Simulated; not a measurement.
# SiGe ([001] superlattice of 2 + 2 atomic layers, cell built by hand): band edges, effective masses and transport

Wanted: the gap, valleys, effective masses and constant-relaxation-time transport of SiGe ([001] superlattice of 2 + 2 atomic layers, cell built by hand).

Program: an electronic-structure code. Level of theory: DFT r2SCAN, scalar-relativistic, plane waves, PAW; PAW set soft_1. Results are calculated unless marked as measured.

The structure was built from a prototype and need not be the compound's stable phase.

**1. Starting point**

Symmetry: Pmma, No. 51, orthorhombic system. The conventional cell has a = 3.920 Å, b = 3.920 Å, c = 5.540 Å, α = 90.00°, β = 90.00°, γ = 90.00°. Nearest to Si lie 2 Si at 2.40 Å and 2 Ge at 2.40 Å. Nearest to Ge lie 2 Si at 2.40 Å and 2 Ge at 2.40 Å. Farther neighbours are not listed.

**2. A first look on a coarse mesh**

A cheap first run: it tells metal from semiconductor and sets the mesh and the occupations of what follows.

File input.yaml:

```yaml
crystal:
  lattice:
    - [3.92, 0.0, 0.0]
    - [0.0, 3.92, 0.0]
    - [0.0, 0.0, 5.54]
  atoms:
    - { symbol: Si, position: [0.75, 0.0, 0.625] }
    - { symbol: Si, position: [0.25, 0.0, 0.375] }
    - { symbol: Ge, position: [0.25, 0.5, 0.125] }
    - { symbol: Ge, position: [0.75, 0.5, 0.875] }
kpoints:
  mp_grid: { grid: [6, 6, 4] }
hamiltonian:
  xc: r2scan
  pseudopotentials: { kind: paw, paw: { folder: soft_1 } }
scf:
  occupations: { method: gaussian, width: 0.1 }
output:
  forces: true
  stress: true
  eigenvalues: true
```

Launch:

```sh
$ dft run input.yaml --threads 4 --pin off --max-ram 9216MiB --backend cpu --events-out ev --progress --plain --runs-dir out
```

Numbers of over 12 decimals in the logs are rounded to 6 here.

Output:

```text
Engine: dft, x86_64-unknown-linux-gnu
Pseudopotentials: kind: paw
Pseudopotential: Si, paw, valence charge 4, recommended cutoff 500 eV (meta_gga), soft_1/Si.paw
Pseudopotential: Ge, paw, valence charge 14, recommended cutoff 500 eV (meta_gga), soft_1/Ge.paw
Functional definition: r2SCAN
  parameter k0 = 0.174
  parameter k1 = 0.065
  parameter a1 = 4.9479
  exchange = r2scan_x(k0 = k0, k1 = k1, a1 = a1)
  correlation = r2scan_c
Crystal: 4 atoms, lattice volume = 85.130 Å³
Basis set: ecut = 500 eV, 2173 PW (Γ), exchange–correlation on 120×120×180 points (64 copies of the dense FFT grid, shifted against one another)
Bands: 22, of which v1, the nominal top of the filled ones, is band 18 counted from 1 (17 counted from 0)
Symmetry: 8 space group operations
Space group: Pmma (ITA 51), of the structure as read, at distance tolerance 4.4e-5 Å
k-points: 48 of 144
Non-local potential: Si, projectors of the file, l = 0: 2, l = 1: 2, l = 2: 1
Non-local potential: Ge, projectors of the file, l = 0: 2, l = 1: 2, l = 2: 3, l = 3: 1
PAW form: soft (Blöchl's): semilocal exchange-correlation on the pseudo side does not see the compensation charge
PAW frozen core: Si, regenerated for the run's functional (the file was generated under x = pbe(κ = 0.804, μ = 0.219515), c = pbe(β = 0.066725))
PAW frozen core: Ge, regenerated for the run's functional (the file was generated under x = pbe(κ = 0.804, μ = 0.219515), c = pbe(β = 0.066725))
PAW one-centre angular grid: Si, 302 points (default); XC on 160 Gauss nodes
PAW one-centre angular grid: Ge, 590 points (default); XC on 160 Gauss nodes
Initial density: superposition of atomic densities (chi_scale 0.1, normalization cell, long waves kept (reshape's long-wave potential 0.01 eV rms))
Initial wavefunctions: pseudopotential atomic-orbital guess
Functional: x = r2scan, c = r2scan; τ floored in thin density (d = 2e-4 eV/Å³)
SCF iter   1: F=—  HF=-9883.768239 eV  |F-HF|=—  |Δ(HF+E_count)|=         —  Δρ=4.22e-2  dr2=1.23e0  dr2_τ=1.71e-2  ethr=3.10e-3  ⟨swp⟩=6.6  Hψ=5368  notcnv=0
preconditioner: auto → Resta (q_TF=auto, 2.364 Å⁻¹)  ε∞=4.4  [insulator: Δε(μ)=0.686 eV  Ē_g=8.723 eV  σ=0.100 eV  W_gap=1.00  n_scr=20 (ndim 8)  ℏωp=16.1 eV  f_vac=0.000  D(μ)=0.00/eV (n_scr^D=0)  ε∞_Penn≈4.4]
SCF iter   2: F=—  HF=-9883.820773 eV  |F-HF|=—  |Δ(HF+E_count)|=   5.25e-2  Δρ=2.60e-2  dr2=4.90e-1  dr2_τ=1.51e-3  ethr=3.10e-3  ⟨swp⟩=2.0  Hψ=1596  notcnv=0
SCF iter   3: F=—  HF=-9883.877578 eV  |F-HF|=—  |Δ(HF+E_count)|=   5.68e-2  Δρ=2.83e-3  dr2=1.06e-2  dr2_τ=9.45e-5  ethr=1.36e-3  ⟨swp⟩=3.5  Hψ=1671  notcnv=0
SCF iter   4: F=—  HF=-9883.874691 eV  |F-HF|=—  |Δ(HF+E_count)|=   2.89e-3  Δρ=1.51e-3  dr2=2.12e-3  dr2_τ=1.89e-5  ethr=2.94e-5  ⟨swp⟩=2.0  Hψ=1923  notcnv=0
SCF iter   5: F=—  HF=-9883.875264 eV  |F-HF|=—  |Δ(HF+E_count)|=   5.73e-4  Δρ=5.19e-4  dr2=2.35e-4  dr2_τ=3.23e-6  ethr=5.88e-6  ⟨swp⟩=2.3  Hψ=1912  notcnv=0
SCF iter   6: F=—  HF=-9883.875400 eV  |F-HF|=—  |Δ(HF+E_count)|=   1.36e-4  Δρ=8.70e-5  dr2=6.70e-6  dr2_τ=7.34e-8  ethr=6.53e-7  ⟨swp⟩=2.0  Hψ=1438  notcnv=0
SCF iter   7: F=—  HF=-9883.875403 eV  |F-HF|=—  |Δ(HF+E_count)|=   3.06e-6  Δρ=1.23e-5  dr2=8.67e-8  dr2_τ=1.53e-9  ethr=2.78e-10  ⟨swp⟩=5.8  Hψ=5582  notcnv=0
SCF iter   8: F=-9883.875403 eV  HF=-9883.875403 eV  |F-HF|=2.67e-10  |Δ(HF+E_count)|=   3.08e-8  Δρ=1.73e-6  dr2=1.68e-9  dr2_τ=4.07e-11  ethr=2.41e-10  ⟨swp⟩=4.3  Hψ=3610  notcnv=0
SCF 1 converged in 8 iterations: F = -9883.875403 eV  dr2 = 1.68e-9
  greatest PAW one-centre occupation: 0.998 electrons in one spin orbital (limit 2), on the Ge atom at site 3 (counted from 0), in its partial waves of l = 2
SCF converged after 8 iterations
Free energy (F): -9883.875403 eV
Harris-Foulkes:  -9883.875403 eV  (|F-HF|=2.67e-10)
Internal energy: -9883.875403 eV  (E = F + TS)
E sigma→0 (E₀):  -9883.875403 eV
Fermi energy:    7.714180 eV
--- Per-component energies (eV) ---
  E_band       = -325.588956
  E_kinetic    = 266.493552
  E_local      = -5248.016599  (includes V_loc(G=0)·N_el)
  E_nonlocal   = 481.381744
  E_hartree    = 2506.130057
  E_xc         = -237.155197
  E_vxc        = -238.244275  (∫ρ·V_xc dr)
  E_paw        = -5090.100153  (= ΣΔE_a)
  E_vpaw       = -610.531792  (= ΣTr[D̂ρ^β])
  E_aug_tail   = 0.000020  (compensation charges beyond the density's cutoff)
  E_vtau       = 11.066459  (kinetic-family band-sum trace: ∫τ·v_τ [+ j·A + Jᵃ·Aᵃ] dr)
  E_ewald      = -2560.284438
  E_core_change = -2.324387  (= ΣΔE_core)
  E_smearing   = -0.000000  (= −TS)
  E_closure    = 0.000000  (closes the sum)
  Σ components = -9883.875403   (vs F -9883.875403, Δ=0.00e0)
--- Forces (eV/Å), atoms counted from 1 ---
  atom   1  Si     0.00000000     0.00000000    -0.45566013
  atom   2  Si     0.00000000     0.00000000     0.45566013
  atom   3  Ge     0.00000000     0.00000000     0.52094292
  atom   4  Ge     0.00000000     0.00000000    -0.52094292
  max |Σ_I F_I| component: 0.00e0 eV/Å
--- Stress (GPa, compression-positive) ---
        0.536748       0.000000       0.000000
        0.000000       0.283002       0.000000
        0.000000       0.000000       0.175628
  P = ⅓ Tr σ = 0.3318 GPa (3.318 kbar)
--- Band table (eV; the first three rows and the last of 48) ---
  k-point 0: bands = [... 14 lower, 4.1978, 7.3246, 7.3458, 7.3468, 8.2111, 8.3407, 9.5805, 10.0539]
  k-point 1: bands = [... 14 lower, 4.4692, 5.6083, 6.4537, 6.4559, 8.1091, 9.1446, 9.5839, 11.0392]
  k-point 2: bands = [... 14 lower, 5.1663, 5.2174, 5.3039, 5.3529, 8.4176, 8.7991, 10.7064, 10.7389]
  k-point 47: bands = [... 14 lower, 3.2576, 3.2576, 3.3124, 3.3124, 11.9898, 11.9898, 12.1024, 12.1024]
```

It took 8 s on 4 threads of Intel Xeon at 2.50GHz (Skylake/Cascade Lake), shared host; peak memory 0.61 GiB.

The column dr2 measures how far the density is from self-consistency, as an energy; F and HF (Harris–Foulkes) agree once it is small.

Numbers from this step:

```yaml
free_energy: -9883.8754 eV
pressure: 0.3318 GPa
energy_per_atom: -2470.9689 eV
volume_per_atom: 21.28 Å³/atom
vbm_k: 0, 0, 0
cbm_k: 0, -0.5, -0.5
gap_on_the_ground_state_mesh: 0.7267 eV
direct_gap_on_the_ground_state_mesh: 0.8643 eV
```

Force by atom:

```csv
atom,x (eV/Å),y (eV/Å),z (eV/Å),size
Si1,0.000,0.000,-0.456,0.456
Si2,0.000,0.000,0.456,0.456
Ge3,0.000,0.000,0.521,0.521
Ge4,0.000,0.000,-0.521,0.521
```

The cell starts near rest (0.3 GPa), and the mesh shows a gap of 0.73 eV.

**3. Relaxation**

Band edges move by tens of meV for each per cent of volume, so cell and ions are relaxed before anything is read from the bands.

input.yaml: that of step 2 with these lines changed.

```diff
@@ -16,3 +16,3 @@
 scf:
-  occupations: { method: gaussian, width: 0.1 }
+  occupations: { method: gaussian, width: 0.02 }
 output:
@@ -21 +21,10 @@
   eigenvalues: true
+  write_density: true
+  write_potential: true
+  elf: true
+  volumetric_format: npy
+relax:
+  adjacent_minimum: "off"
+  f_tol: 0.005
+  max_steps: 80
+  cell: { stress_tol: 0.05 }
```

Output:

```text
[...]
Crystal: 4 atoms, lattice volume = 85.130 Å³
Basis set: ecut = 500 eV, 2173 PW (Γ), exchange–correlation on 120×120×180 points (64 copies of the dense FFT grid, shifted against one another)
Bands: 22, of which v1, the nominal top of the filled ones, is band 18 counted from 1 (17 counted from 0)
Symmetry: 8 space group operations
[...]
k-points: 48 of 144
[...]
SCF iter   1: F=—  HF=-9883.768203 eV  |F-HF|=—  |Δ(HF+E_count)|=         —  Δρ=4.22e-2  dr2=1.23e0  dr2_τ=1.71e-2  ethr=3.10e-3  ⟨swp⟩=7.4  Hψ=5513  notcnv=0
[...]
SCF iter   8: F=-9883.875403 eV  HF=-9883.875403 eV  |F-HF|=2.40e-10  |Δ(HF+E_count)|=   3.17e-8  Δρ=1.72e-6  dr2=1.66e-9  dr2_τ=4.09e-11  ethr=2.42e-10  ⟨swp⟩=8.7  Hψ=7445  notcnv=0
SCF 1 converged in 8 iterations: F = -9883.875403 eV  dr2 = 1.66e-9
[...]
relax step   1: F+E_penalty+E_count = -9883.87540270 eV  Δ(F+E_penalty+E_count) = +0.000e0 eV  max|allowed force component| = 5.209e-1 eV/Å  Δτ_max = 0.0000 Å  P = +0.332 GPa  Ω = 85.130 Å³  (8 SCF iters, dr2 threshold 1.00e-7 eV, accepted)
Crystal: 4 atoms, lattice volume = 85.412 Å³
Basis set: ecut = 500 eV, 2165 PW (Γ), exchange–correlation on 120×120×180 points (64 copies of the dense FFT grid, shifted against one another)
[...]
iter 1 solved again at ethr=9.87e-6 eV; its pass at ethr=3.10e-3 eV (dr2=3.55e-3 eV) is discarded
[...]
SCF iter   6: F=-9883.903466 eV  HF=-9883.903466 eV  |F-HF|=7.54e-8  |Δ(HF+E_count)|=   1.13e-6  Δρ=1.41e-5  dr2=1.51e-7  dr2_τ=1.01e-9  ethr=1.11e-9  ⟨swp⟩=7.1  Hψ=7234  notcnv=0
SCF 2 converged in 6 iterations: F = -9883.903466 eV  dr2 = 1.51e-7
relax step   2: F+E_penalty+E_count = -9883.90346601 eV  Δ(F+E_penalty+E_count) = -2.806e-2 eV  max|allowed force component| = 7.761e-2 eV/Å  Δτ_max = 0.0348 Å  P = -0.019 GPa  Ω = 85.412 Å³  energy of the carried Pulay correction = -3.843e-5 eV  (6 SCF iters, dr2 threshold 4.00e-7 eV, accepted)
Crystal: 4 atoms, lattice volume = 85.398 Å³
[...]
SCF iter   4: F=-9883.904162 eV  HF=-9883.904162 eV  |F-HF|=6.56e-8  |Δ(HF+E_count)|=   8.00e-9  Δρ=1.20e-5  dr2=1.08e-7  dr2_τ=1.25e-9  ethr=1.05e-9  ⟨swp⟩=9.7  Hψ=7705  notcnv=0
SCF 3 converged in 4 iterations: F = -9883.904162 eV  dr2 = 1.08e-7
relax step   3: F+E_penalty+E_count = -9883.90416178 eV  Δ(F+E_penalty+E_count) = -6.958e-4 eV  max|allowed force component| = 1.011e-2 eV/Å  Δτ_max = 0.0054 Å  P = -0.007 GPa  Ω = 85.398 Å³  energy of the carried Pulay correction = -3.648e-5 eV  (4 SCF iters, dr2 threshold 3.76e-7 eV, accepted)
[...]
relax step   4: F+E_penalty+E_count = -9883.90417302 eV  Δ(F+E_penalty+E_count) = -1.124e-5 eV  max|allowed force component| = 3.347e-3 eV/Å  Δτ_max = 0.0009 Å  P = -0.002 GPa  Ω = 85.393 Å³  energy of the carried Pulay correction = -3.577e-5 eV  (5 SCF iters, dr2 threshold 6.39e-9 eV, accepted)
[...]
SCF iter   1: F=—  HF=-9883.904203 eV  |F-HF|=—  |Δ(HF+E_count)|=         —  Δρ=4.18e-6  dr2=4.12e-9  dr2_τ=1.08e-9  ethr=2.14e-7  ⟨swp⟩=3.2  Hψ=8393  notcnv=0
eigensolver tolerance schedule: the retry pair's looser diagonalisation over-reported the residual by 18672.32 of it (diagonalisation noise at an unbounded share of the residual, at the tolerance the schedule requests for it); recorded, not acted on — ethr = c·dr2/N_el stays at c = 1.0e-1
[...]
SCF iter   2: F=—  HF=-9883.904201 eV  |F-HF|=—  |Δ(HF+E_count)|=   1.80e-6  Δρ=2.42e-6  dr2=2.15e-9  dr2_τ=4.15e-10  ethr=1.14e-11  ⟨swp⟩=2.9  Hψ=2626  notcnv=0
[...]
SCF iter   5: F=-9883.904201 eV  HF=-9883.904201 eV  |F-HF|=2.55e-11  |Δ(HF+E_count)|=  6.55e-11  Δρ=1.46e-7  dr2=1.18e-11  dr2_τ=7.50e-13  ethr=1.00e-12  ⟨swp⟩=6.0  Hψ=4776  notcnv=0
SCF 5 converged in 5 iterations: F = -9883.904201 eV  dr2 = 1.18e-11
relax step   5: F+E_penalty+E_count = -9883.90420102 eV  Δ(F+E_penalty+E_count) = -2.799e-5 eV  max|allowed force component| = 3.348e-3 eV/Å  Δτ_max = 0.0000 Å  P = -0.001 GPa  Ω = 85.393 Å³  stress off target by 2.05e-2 GPa  SCF on the basis re-selected at this cell (its energy is not comparable with the rows above)  (5 SCF iters)
basis re-selected at this cell: Δ(F+E_penalty+E_count) = -2.799e-5 eV, ΔP = +0.000 GPa vs the last step (what re-selecting the basis moved, of the pressure what is left beyond the Pulay correction that the steps carried, after the strain that the cell walked since its last selection, with what the two solves' SCF thresholds leave and, on support functions, any second-order correction that the steps lacked; it is no m [...]
SCF converged after 5 iterations
Free energy (F): -9883.904201 eV
[...]
Internal energy: -9883.904201 eV  (E = F + TS)
E sigma→0 (E₀):  -9883.904201 eV
Fermi energy:    7.642558 eV
[...]
--- Forces (eV/Å), atoms counted from 1 ---
  atom   1  Si     0.00000000    -0.00000000     0.00043138
  atom   2  Si    -0.00000000     0.00000000    -0.00043138
  atom   3  Ge     0.00000000    -0.00000000     0.00334807
  atom   4  Ge    -0.00000000     0.00000000    -0.00334807
  max |Σ_I F_I| component: 0.00e0 eV/Å
--- Stress (GPa, compression-positive) ---
       -0.020508       0.000000      -0.000000
        0.000000       0.020182      -0.000000
       -0.000000      -0.000000      -0.003346
  P = ⅓ Tr σ = -0.0012 GPa (-0.012 kbar)
--- Band table (eV; the first three rows and the last of 48) ---
  k-point 0: bands = [... 14 lower, 4.1446, 7.2365, 7.2819, 7.3372, 8.1318, 8.3355, 9.4780, 10.0098]
  k-point 1: bands = [... 14 lower, 4.4160, 5.5682, 6.3963, 6.4519, 8.0167, 9.0048, 9.6704, 10.9662]
  k-point 2: bands = [... 14 lower, 4.9542, 5.1796, 5.2331, 5.4875, 8.2662, 8.7909, 10.6019, 10.8188]
  k-point 47: bands = [... 14 lower, 3.2247, 3.2247, 3.2948, 3.2948, 11.9235, 11.9235, 12.1914, 12.1914]
--- Relaxed structure (4 steps of the walk, 4 accepted, 1 SCFs on fresh bases) ---
  F+E_penalty+E_count = -9883.90420102 eV   max|allowed force component| = 3.348e-3 eV/Å   (the final SCF, on the basis selected at the relaxed cell)
  cell:  # Å, volume = 85.3928 Å³
    - [3.925435, 0.0, 0.0]
    - [0.0, 3.929167, 0.0]
    - [0.0, 0.0, 5.536472]
  atoms:
    - { symbol: Si, position: [0.750000, 0.0, 0.620016] }
    - { symbol: Si, position: [0.25, 0.0, 0.379984] }
    - { symbol: Ge, position: [0.25, 0.500000, 0.130525] }
    - { symbol: Ge, position: [0.750000, 0.500000, 0.869475] }
```

The job ended after 37 s (4 threads; peak memory 0.66 GiB).

Step by step:

```csv
step,energy less that of the first step (eV),largest force component (eV/Å),pressure (GPa),volume (Å³)
1,0.0000,0.5209,0.33,85.13
2,-0.0281,0.0776,-0.02,85.41
3,-0.0288,0.0101,-0.01,85.40
4,-0.0288,0.0033,0.00,85.39
5*,-0.0288,0.0033,0.00,85.39
```

Relaxation steps marked * repeat the geometry before them on a plane-wave basis chosen anew for their cell, so energy and pressure can jump there.

Forces are held to the 8 operations that the run works with; a distortion that breaks them can't arise in this run.

```csv
"conventional cell, symmetrised",before,after,change
a (Å),3.920,3.925,+0.1 %
b (Å),3.920,3.929,+0.2 %
c (Å),5.540,5.536,-0.1 %
volume (Å³/atom),21.28,21.35,+0.3 %
```

The atoms that moved most (Å, as changes of fractional coordinates times the final cell):

```csv
atom,dx,dy,dz,length
Ge4,0.000,0.000,-0.031,0.031
Ge3,0.000,0.000,0.031,0.031
Si2,0.000,0.000,0.028,0.028
Si1,0.000,0.000,-0.028,0.028
```

Final coordinates:

```xyz
4
Lattice="3.9254 0.0000 0.0000 0.0000 3.9292 0.0000 0.0000 0.0000 5.5365" Properties=species:S:1:pos:R:3 pbc="T T T"
Si    2.9441    0.0000    3.4327
Si    0.9814    0.0000    2.1038
Ge    0.9814    1.9646    0.7226
Ge    2.9441    1.9646    4.8138
```

This step gave:

```
free energy                         : -9883.9042 eV
pressure                            : -0.001224 GPa
energy per atom                     : -2470.9761 eV
volume per atom                     : 21.35 Å³/atom
CBM k                               : -0.5, -0.5, 0
gap on the ground-state mesh        : 0.6111 eV
direct gap on the ground-state mesh : 0.7946 eV
```

Valence density in the bc plane at fractional x = 0.250, with atoms of Si and Ge within 0.2 Å of it. It is the smooth field of the valence electrons, not physical close to the nuclei.

Ten steps, logarithmic in the rise over the least value, from '0' (0 e/Å³) to '9' (38 e/Å³), each cell a mean:
```
00000111100000
00000000000000
00000000000000
00000000000000
00000000000000
00000000000000
00000000000000
00000000000000
11000000000011
11100000000011
00110000000110
00111000011110
01111111111110
11111122211111
11112356421111
01112589742110
00012589841100
00001367521000
00001233211000
```
Columns run along b (3.9 Å), rows up along c (5.5 Å). Atoms in or near the plane, at fractional coordinates: Si at (0.00, 0.38), Ge at (0.50, 0.13).

Electrostatic potential energy in the bc plane at fractional x = 0.250, with atoms of Si and Ge within 0.2 Å of it. With pseudopotentials it is smooth inside the atoms' cores, unlike the true potential.

Values in eV, 19 rows by 14 columns, each cell a mean:
```
 11  11  10   9   6   3  -1  -2   0   4   7   9  10  11
 11  11  10  10   9   8   6   6   7   8   9  10  11  11
 11  11  11  10  10  10   9   9   9  10  10  11  11  11
 11  11  11  11  11  10  10  10  10  10  11  11  11  11
 10  11  11  11  11  11  11  11  11  11  11  11  11  11
 10  10  10  11  11  11  11  11  11  11  11  10  10  10
  8   9   9  10  10  11  11  11  11  11  10  10   9   9
  4   5   7   8  10  10  11  11  11  10   9   8   6   5
 -9  -6   1   6   8  10  10  11  10   9   8   4  -1  -7
-27 -24 -12   1   7   9  10  10  10   9   5  -2 -17 -25
-13 -24 -23  -5   5   8   9  10   9   8   3 -10 -27 -21
  3 -17 -25  -7   4   7   8   8   8   7   2 -13 -27 -11
-16 -24 -22  -4   4   4   3   2   3   4   3  -9 -26 -22
-25 -22  -9   1   1  -5 -11 -12 -10  -3   2  -1 -14 -23
 -7  -4   1   2  -4 -14 -14 -13 -14 -12  -2   3   0  -5
  5   6   6   2 -10 -14 -11 -10 -11 -14  -6   4   6   6
  9   8   7   2 -11 -14 -11 -10 -11 -15  -7   4   8   9
 10  10   8   4  -7 -15 -13 -12 -14 -14  -3   6   9  10
 11  10   9   6   0 -10 -14 -15 -14  -7   2   7  10  10
```
Columns run along b (3.9 Å; values clipped at the 3rd and 97th percentile), rows up along c (5.5 Å). Atoms in or near the plane, at fractional coordinates: Si at (0.00, 0.38), Ge at (0.50, 0.13).

ELF in the bc plane at fractional x = 0.250, with atoms of Si and Ge within 0.2 Å of it. It is the smooth field of the valence electrons, not physical close to the nuclei.

Values, 19 rows by 14 columns, each cell a mean:
```
0.02 0.04 0.12 0.25 0.37 0.44 0.46 0.47 0.45 0.42 0.34 0.21 0.08 0.03
0.01 0.02 0.06 0.15 0.27 0.39 0.45 0.46 0.44 0.35 0.23 0.12 0.04 0.02
0.01 0.01 0.03 0.06 0.12 0.20 0.26 0.28 0.25 0.18 0.10 0.05 0.02 0.01
0.02 0.02 0.02 0.03 0.05 0.08 0.11 0.13 0.11 0.07 0.04 0.03 0.02 0.02
0.06 0.06 0.04 0.03 0.03 0.03 0.04 0.04 0.04 0.03 0.03 0.03 0.04 0.06
0.18 0.15 0.10 0.05 0.03 0.02 0.02 0.02 0.02 0.02 0.03 0.06 0.11 0.16
0.41 0.36 0.25 0.14 0.06 0.03 0.01 0.01 0.02 0.03 0.08 0.17 0.29 0.38
0.59 0.55 0.43 0.27 0.13 0.05 0.02 0.02 0.03 0.07 0.17 0.32 0.47 0.56
0.60 0.58 0.51 0.39 0.24 0.11 0.05 0.03 0.06 0.14 0.28 0.43 0.54 0.58
0.41 0.41 0.44 0.45 0.37 0.22 0.12 0.09 0.14 0.27 0.40 0.45 0.43 0.41
0.39 0.31 0.39 0.55 0.56 0.43 0.29 0.24 0.32 0.48 0.58 0.52 0.34 0.33
0.52 0.39 0.54 0.75 0.76 0.64 0.50 0.44 0.53 0.69 0.78 0.71 0.45 0.41
0.39 0.49 0.77 0.89 0.85 0.70 0.54 0.48 0.57 0.76 0.87 0.87 0.68 0.44
0.48 0.68 0.89 0.91 0.81 0.59 0.44 0.40 0.47 0.67 0.85 0.92 0.84 0.62
0.64 0.77 0.88 0.85 0.67 0.42 0.26 0.22 0.29 0.50 0.73 0.87 0.86 0.73
0.59 0.68 0.77 0.70 0.51 0.25 0.18 0.32 0.17 0.34 0.57 0.74 0.75 0.65
0.39 0.48 0.60 0.56 0.44 0.23 0.21 0.49 0.18 0.30 0.48 0.58 0.57 0.45
0.16 0.24 0.38 0.43 0.42 0.32 0.20 0.15 0.22 0.36 0.43 0.43 0.34 0.21
0.06 0.11 0.24 0.36 0.41 0.40 0.35 0.32 0.37 0.41 0.40 0.33 0.19 0.09
```
Columns run along b (3.9 Å), rows up along c (5.5 Å). Atoms in or near the plane, at fractional coordinates: Si at (0.00, 0.38), Ge at (0.50, 0.13).

(Part 1 of 3 ends here.)

[Launcher and loader lines and one remark on files are left out of these logs.]

[Logs are printed without paths, hosts, clocks, repeated set-up lines and the standing remarks that a program may print on its own settings, such as how far it seeks lower states.]

[Hosts, paths, dates, database ids (printed as entryN), source tags and the programs' standing remarks are cut or masked in the printed files.]
